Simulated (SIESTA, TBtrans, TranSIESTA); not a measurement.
## pyrazine between two C chains: electron transport

How does pyrazine between two C chains carry current as the voltage rises? The current runs along the third cell vector; the first and last atoms are layers of the leads.

Method: LDA, numerical atomic orbitals (DZP), PseudoDojo norm-conserving files converted to PSML; Green functions with half-infinite leads, in the first sound run; inputs show where later runs differ, in SIESTA 5.4.2, TranSIESTA 5.4.2 and TBtrans 5.4.2.

### Step 1. Set-up

The cell holds 26 atoms: 20 C, 2 N and 4 H. Cell: a = 10.631 Å, b = 9.000 Å, c = 24.856 Å, α = 90.0°, β = 90.0°, γ = 90.0°. Regions: left electrode layer, 6 atoms (6 C); scattering region, 14 atoms (8 C, 2 N and 4 H); right electrode layer, 6 atoms (6 C). Vacuum lies along a and b. The structure's axis is c.

Coordinates:

```xyz
26
Lattice="10.6315 0.0000 0.0000 0.0000 9.0000 0.0000 0.0000 0.0000 24.8557" Properties=species:S:1:pos:R:3
C     5.3157    4.5000    0.6400
C     5.3157    4.5000    1.9200
C     5.3157    4.5000    3.2000
C     5.3157    4.5000    4.4800
C     5.3157    4.5000    5.7600
C     5.3157    4.5000    7.0400
C     5.3157    4.5000    8.3200
C     5.3157    4.5000    9.6000
N     5.3157    4.5000   11.0100
H     7.3815    4.5000   11.1684
H     3.2500    4.5000   11.1684
C     4.1738    4.5000   11.7352
C     6.4576    4.5000   11.7352
C     4.1738    4.5000   13.1204
C     6.4576    4.5000   13.1204
H     3.2500    4.5000   13.6872
H     7.3815    4.5000   13.6872
N     5.3157    4.5000   13.8457
C     5.3157    4.5000   15.2557
C     5.3157    4.5000   16.5357
C     5.3157    4.5000   17.8157
C     5.3157    4.5000   19.0957
C     5.3157    4.5000   20.3757
C     5.3157    4.5000   21.6557
C     5.3157    4.5000   22.9357
C     5.3157    4.5000   24.2157
```

### Step 2. One principal layer of the lead

First the electrode alone: a periodic run of one principal layer, saved for the self-energies. Its Fermi level is the reference for all that follows.

ELEC.fdf reads:

```
SystemLabel ELEC
NumberOfAtoms 6
NumberOfSpecies 3
%block ChemicalSpeciesLabel
  1 6 C
  2 7 N
  3 1 H
%endblock ChemicalSpeciesLabel
LatticeConstant 1.0 Ang
%block LatticeVectors
  10.631471 0.000000 0.000000
  0.000000 9.000000 0.000000
  0.000000 0.000000 7.680000
%endblock LatticeVectors
AtomicCoordinatesFormat Ang
%block AtomicCoordinatesAndAtomicSpecies
  5.315735 4.500000 0.640000 1
  5.315735 4.500000 1.920000 1
  5.315735 4.500000 3.200000 1
  5.315735 4.500000 4.480000 1
  5.315735 4.500000 5.760000 1
  5.315735 4.500000 7.040000 1
%endblock AtomicCoordinatesAndAtomicSpecies
XC.Functional LDA
XC.Authors PW92
PAO.BasisSize DZP
PAO.EnergyShift 0.01 Ry
PAO.SplitNorm 0.15
Mesh.Cutoff 300 Ry
ElectronicTemperature 300 K
Spin non-polarized
MaxSCFIterations 200
SCF.MustConverge true
SCF.DM.Tolerance 0.0001
SCF.H.Tolerance 0.001 eV
SCF.Mixer.Method Pulay
SCF.Mixer.Weight 0.1
SCF.Mixer.History 10
WriteMullikenPop 1
%block kgrid.MonkhorstPack
  1 0 0 0.0
  0 1 0 0.0
  0 0 40 0.0
%endblock kgrid.MonkhorstPack
Diag.ParallelOverK true
TS.HS.Save true
TS.DE.Save true
```

Run with:

```bash
$ OMP_NUM_THREADS=1 mpirun -n 4 siesta ELEC.fdf > main.lead.out
```

Output:

```text
[set-up: chosen lines alone; mixer, timer, moment and ruler lines and repeats of a warning are left out throughout]
                           *  WELCOME TO SIESTA  *
reinit: Reading from file ELEC.fdf
reinit: System Label: ELEC
%block PAO.Basis                 # Define Basis set
# WARNING: This information might be incomplete!
C                     2                    # Species label, number of l-shells
 n=2   0   2                         # n, l, Nzeta
   4.511      3.076
   1.000      1.000
 n=2   1   2 P   1                   # n, l, Nzeta, Polarization, NzetaPol
   5.414      3.684
   1.000      1.000
N                     2                    # Species label, number of l-shells
 n=2   0   2                         # n, l, Nzeta
   3.968      2.641
   1.000      1.000
 n=2   1   2 P   1                   # n, l, Nzeta, Polarization, NzetaPol
   4.762      3.163
   1.000      1.000
H                     1                    # Species label, number of l-shells
 n=1   0   2 P   1                   # n, l, Nzeta, Polarization, NzetaPol
   5.296      3.586
   1.000      1.000
%endblock PAO.Basis
siesta: System type = chain
initatomlists: Number of atoms, orbitals, and projectors:      6    78    48
redata: Spin configuration                          = none
redata: Mesh Cutoff                                 =   300.0000 Ry
redata: Max. number of SCF Iter                     =      200
Total number of electrons:    24.000000
siesta: k-grid: Number of k-points = 21
Attempting to read DM from file... Failed...
InitMesh: MESH = 120 x 96 x 90 = 1036800
InitMesh: Mesh cutoff (required, used) =   300.000   314.456 Ry
[...]
iscf     Eharris(eV)        E_KS(eV)     FreeEng(eV)     dDmax    Ef(eV) dHmax(eV)
   scf:    1     -981.304051     -973.423161     -973.426849  1.923782 -6.599274  4.094106
   scf:    2     -973.785344     -973.606756     -973.610442  0.011615 -6.345386  3.473554
   scf:    3     -974.410320     -974.094108     -974.097790  0.072103 -4.968667  0.098601
   scf:    4     -973.988220     -974.049424     -974.053108  0.024636 -5.510912  1.070536
   scf:    5     -974.123720     -974.094834     -974.098516  0.023734 -5.045825  0.005129
   scf:    6     -974.094836     -974.094835     -974.098518  0.000160 -5.047823  0.000578
mix: Pulay -- inversion failed, > SVD [rank/size] 3 / 5
   scf:    7     -974.094835     -974.094835     -974.098518  0.000013 -5.048333  0.001159
   scf:    8     -974.094835     -974.094835     -974.098518  0.000025 -5.047875  0.000097
SCF Convergence by DM+H criterion
max |DM_out - DM_in|         :     0.0000245903
max |H_out - H_in|      (eV) :     0.0000971145
SCF cycle converged after 8 iterations
[...]
siesta: E_KS(eV) =             -974.0948
[...]
Max    0.000000    constrained
[...]
siesta: Final energy (eV):
siesta:  Band Struct. =    -317.342613
siesta:       Kinetic =     660.927916
siesta:       Hartree =    1374.794875
siesta:         Edftu =       0.000000
siesta:       Eso     =       0.000000
siesta:    Ext. field =       0.000000
siesta:         Exch. =    -299.367736
siesta:         Corr. =     -41.075226
siesta:     Bulk bias =       0.000000
siesta:   Exch.-corr. =    -340.442962
siesta:  Ion-electron =   -3355.569309
siesta:       Ion-ion =     686.194644
siesta:       Ekinion =       0.000000
siesta: D3 dispersion =       0.000000
siesta:         Total =    -974.094835
siesta:         Fermi =      -5.047875
[...]
WARNING: BASIS_ENTHALPY and BASIS_HARRIS_ENTHALPY files are deprecated. They will be removed in future releases.
[...]
Mulliken Atomic Populations:
Atom #   charge [q] valence [e]  Species
     1    -0.000000    4.000000  C
     2    -0.000000    4.000000  C
     3     0.000000    4.000000  C
     4    -0.000000    4.000000  C
     5     0.000000    4.000000  C
     6     0.000000    4.000000  C
--------------------
 Total     0.000000
[...]
Job completed
Job completed
```

Run time: 2.4 s. Hardware: 4 MPI ranks of Arm Neoverse V2, shared host; peak memory 0.74 GiB.

This step gave:

```
free energy                                    : -974.0985 eV
Fermi energy                                   : -5.048 eV
orbitals                                       : 78
largest coupling past the next principal layer : 0 eV
```

SIESTA lists orbital radii in bohr. The longest on the lead's atoms, 5.41 bohr, is 2.86 Å, so two such orbitals overlap up to 5.73 Å; the nearest atoms of layers two apart are 8.96 Å apart. The projectors of the pseudopotentials let the Hamiltonian reach a little farther than the overlap.

A principal layer may touch only the next one. The stored Hamiltonian has no element past the next layer.

[end of part 1 of 5]

[Logs are printed without paths, hosts, clocks, repeated set-up lines and the standing remarks that a program may print on its own settings, such as how far it seeks lower states.]

[Hosts, paths, dates, database ids (printed as entryN), source tags and the programs' standing remarks are cut or masked in the printed files.]

[The hand estimate by Mott's formula is printed only where it lies within 25 % of the full integral.]
